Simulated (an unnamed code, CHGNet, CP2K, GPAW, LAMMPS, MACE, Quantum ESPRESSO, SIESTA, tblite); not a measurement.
# Free surface of ionic liquid ethylammonium methanesulfonate at 400 K (95 atoms) in GPAW, part 2 of 2

How do the settings of GPAW change the result for free surface of ionic liquid ethylammonium methanesulfonate at 400 K (95 atoms)? A plane-wave run serves as the yardstick.

Program: GPAW 26.7.0; the method stands at each step. Banners, paths, timers and routine set-up lines are dropped from the logs unmarked, and long logs keep their key lines alone; longer cuts are marked.

So far. Step 2 (PBE, LCAO dzp, h 0.18 Å): Forces lie 46 % from the reference's. Step 3 (PBE, LCAO szp(dzp), h 0.18 Å): Against the first run (46 %), the force difference from the reference is 125 %, with 580 basis functions against 795: the smaller basis costs accuracy.

## Step 4: PBE, LCAO sz(dzp), h 0.18 Å

Method: Kohn-Sham DFT, PBE, PAW, atomic orbitals (sz(dzp)).

File run.py:

```python
import numpy as np
from ase.io import read
from gpaw import GPAW, FermiDirac

atoms = read("structure.xyz")
atoms.calc = GPAW(
    mode="lcao",
    basis="sz(dzp)",
    h=0.18,
    xc="PBE",
    kpts={"size": (1, 1, 1), "gamma": True},
    occupations=FermiDirac(0.05),
    maxiter=200,
    symmetry={"point_group": False},
    txt="gpaw.txt",
)
energy = atoms.get_potential_energy(force_consistent=True)
forces = atoms.get_forces()
print(f"energy {energy:.6f} eV")
print("forces (eV/A)")
for i, (a, f) in enumerate(zip(atoms, forces)):
    print(f"{i:4d} {a.symbol:2s} {f[0]:10.5f} {f[1]:10.5f} {f[2]:10.5f}")
print(f"Fermi level {atoms.calc.get_fermi_level():.4f} eV")
for k in range(len(atoms.calc.get_ibz_k_points())):
    for s in range(atoms.calc.get_number_of_spins()):
        e = atoms.calc.get_eigenvalues(kpt=k, spin=s)
        n = np.searchsorted(e, atoms.calc.get_fermi_level())
        print(f"k {k} spin {s} levels about the Fermi level:", np.round(e[max(n - 6, 0):n], 4).tolist(), "|", np.round(e[n:n + 6], 4).tolist())
```

File structure.xyz:

```xyz
95
Lattice="8.96413 0.00000 0.00000 0.00000 8.96413 0.00000 0.00000 0.00000 21.78341" Properties=species:S:1:pos:R:3 pbc="T T T"
[... 95 atom lines left out: the same atoms as in the first run ...]
```

On the command line:

```bash
> OMP_NUM_THREADS=1 python run.py > output.txt
```

Output:

```text
energy -326.425961 eV
forces (eV/A)
   0 C    -2.40001    2.57359    2.18756
   1 C     1.75983    0.85803   -0.00052
   2 N    -0.99551   -1.92369   -2.43481
   3 H     4.25659   -2.56069    1.38860
   4 H    -1.24378   -1.64122   -4.03446
   5 H     0.12632    1.54305   -0.36462
[...]
92 H    -1.76478   -1.96317    3.32415
  93 H     4.94812   -1.05495    0.11319
  94 H    -0.11453    3.05618    0.06309
Fermi level -0.2011 eV
k 0 spin 0 levels about the Fermi level: [-2.546, -2.2815, -2.1018, -1.8852, -1.6681, -1.5115] | [2.6221, 3.0512, 3.1517, 3.4006, 3.7037, 3.7933]
```

gpaw.txt:

```text
Input parameters:
  mode=LCAO(),
  basis={'default': 'sz(dzp)'},
  h=0.18,
  kpts=MonkhorstPack(size=(1, 1, 1), gamma=True),
  maxiter=200,
  occupations=Occupations(name='fermi-dirac', width=0.05, fixmagmom=False),
[... lines left out ...]
  Fermi-Dirac:
[... lines left out ...]
convergence criteria:
- Maximum [total energy] change in last 3 cyles: 0.0005 eV / valence electron
[... lines left out ...]
Converged in 10 steps
[... lines left out ...]
  Free energy:    -326.425961
[... lines left out ...]
Fermi level: -0.201
[... lines left out ...]
|        ... |               |           |
|        159 |         6.671 |     0.000 |
Gap: 4.134 eV
Transition (v -> c):
  (s=0, k=0, n=129, [0.00, 0.00, 0.00]) -> (s=0, k=0, n=130, [0.00, 0.00, 0.00])
No difference between direct/indirect transitions
```

Compared with the plane-wave run:

* r.m.s. force component: 4.569 eV/Å
* r.m.s. difference of force components: 3885 meV/Å
* longest difference of force vectors: 16160 meV/Å
* force difference over r.m.s. force: 324 %
* slope of forces against the reference's: 2.512
* correlation of force components: 0.6592
* gap (highest filled to lowest empty level): 4.134 eV
* gap difference: -0.2987 eV

This is a coarse setting, run to see what it loses.

Against the first run (46 %), the force difference from the reference is 324 %, with 215 basis functions against 795: the smaller basis costs accuracy.

The difference per atom is largest on O (15 eV/Å on average, against 3.9 on H).

## Step 5: LDA, LCAO dzp, h 0.18 Å

Method: Kohn-Sham DFT, LDA, PAW, atomic orbitals (dzp).

run.py: that of step 4 with these lines changed.

```diff
@@ -7,5 +7,5 @@
     mode="lcao",
-    basis="sz(dzp)",
+    basis="dzp",
     h=0.18,
-    xc="PBE",
+    xc="LDA",
     kpts={"size": (1, 1, 1), "gamma": True},
```

structure.xyz is that of step 4.

Output:

```text
energy -514.416102 eV
forces (eV/A)
   0 C    -1.71751    1.69092    1.68720
   1 C     0.81144    0.34694    0.78186
   2 N    -0.89874   -0.68282   -1.34464
   3 H     1.82081   -1.04004    0.44372
   4 H    -0.23644   -0.31841   -1.52312
   5 H    -0.40198   -0.70893   -0.20599
[...]
92 H    -0.83778   -1.13704    0.80753
  93 H     2.06047   -0.51842   -0.05398
  94 H     0.06509    0.60868   -0.37757
Fermi level -1.6351 eV
k 0 spin 0 levels about the Fermi level: [-3.749, -3.6517, -3.6245, -2.9853, -2.9587, -2.8324] | [2.167, 2.6164, 3.1128, 3.2969, 3.4153, 3.4598]
```

gpaw.txt:

```text
Input parameters:
  mode=LCAO(),
  basis={'default': 'dzp'},
  h=0.18,
  kpts=MonkhorstPack(size=(1, 1, 1), gamma=True),
  maxiter=200,
  occupations=Occupations(name='fermi-dirac', width=0.05, fixmagmom=False),
[... lines left out ...]
  Fermi-Dirac:
[... lines left out ...]
convergence criteria:
- Maximum [total energy] change in last 3 cyles: 0.0005 eV / valence electron
[... lines left out ...]
Converged in 10 steps
[... lines left out ...]
  Free energy:    -514.416102
[... lines left out ...]
Fermi level: -1.635
[... lines left out ...]
|        ... |               |           |
|        159 |         5.386 |     0.000 |
Gap: 4.999 eV
Transition (v -> c):
  (s=0, k=0, n=129, [0.00, 0.00, 0.00]) -> (s=0, k=0, n=130, [0.00, 0.00, 0.00])
No difference between direct/indirect transitions
```

Compared with the plane-wave run:

```yaml
r_m_s_force_component: 1.539 eV/Å
r_m_s_difference_of_force_components: 547.8 meV/Å
longest_difference_of_force_vectors: 1619 meV/Å
force_difference_over_r_m_s_force: 45.69 %
slope_of_forces_against_the_reference_s: 1.22
correlation_of_force_components: 0.9501
spacing_of_highest_filled_and_lowest_empty_level: 4.999 eV
gap_difference: 0.5671 eV
```

Against the first run (46 %), the force difference from the reference is 46 %; the model has changed, so this is no error of the program alone.

## Step 6: The ladder

Differences are against the plane-wave reference, forces as r.m.s. over components; share is that over the reference's r.m.s. force, slope the least-squares factor from reference forces to these. Total energies of different programs have different zeros and aren't compared.

```tsv
run	Δ force, r.m.s. (meV/Å)	share (%)	slope	Δ gap (eV)
reference	-	-	-	-
GPAW PBE, LCAO dzp, h 0.18 Å	554	46.2	1.262	0.712
GPAW PBE, LCAO szp(dzp), h 0.18 Å (coarse)	1494	125	1.317	0.066
GPAW PBE, LCAO sz(dzp), h 0.18 Å (coarse)	3885	324	2.512	-0.299
GPAW LDA, LCAO dzp, h 0.18 Å	548	45.7	1.220	0.567
```

Rows marked coarse were listed beforehand as settings not expected to be converged; some can still land near the reference.

## Step 7: Outcome

* nearest in forces: a tie at 46 % of 2 runs: GPAW PBE, LCAO dzp, h 0.18 Å; GPAW LDA, LCAO dzp, h 0.18 Å

**Reading.** The PBE run in local orbitals, coarse settings apart, differs by 46 % (GPAW PBE, LCAO dzp, h 0.18 Å); basis, grid and potentials can all enter, and differences of this size make the forces unusable. Rows with another functional or a dispersion term differ by 46 % (GPAW LDA, LCAO dzp, h 0.18 Å), which mixes the change of model with differences of basis and potentials. Runs with settings chosen to be coarse differ by 125 % (GPAW PBE, LCAO szp(dzp), h 0.18 Å) to 324 % (GPAW PBE, LCAO sz(dzp), h 0.18 Å), their programs' other errors included. At the same functional, gaps differ from the reference's 4.43 eV by between -0.30 and +0.71 eV. A likely cause of the wide gaps: compact atomic orbitals describe empty levels worse than filled ones. The network of contacts between molecules at the start is that of the classical potential that made the cell, and needn't be the one that DFT or experiment would give. The reference's PBE has no dispersion term, which matters for the binding between molecules or layers. The electronic-structure runs sample only Γ, in a cell whose shortest periodic width is 9 Å.

[Also dropped from logs without a mark: logging warnings of Python, and SIESTA's first energy breakdown and zero terms.]

[Logs are printed without paths, hosts, clocks, repeated set-up lines and the standing remarks that a program may print on its own settings, such as how far it seeks lower states.]

[Hosts, paths, dates, database ids (printed as entryN), source tags and the programs' standing remarks are cut or masked in the printed files.]

[This study's Quantum ESPRESSO runs used version 7.5.]
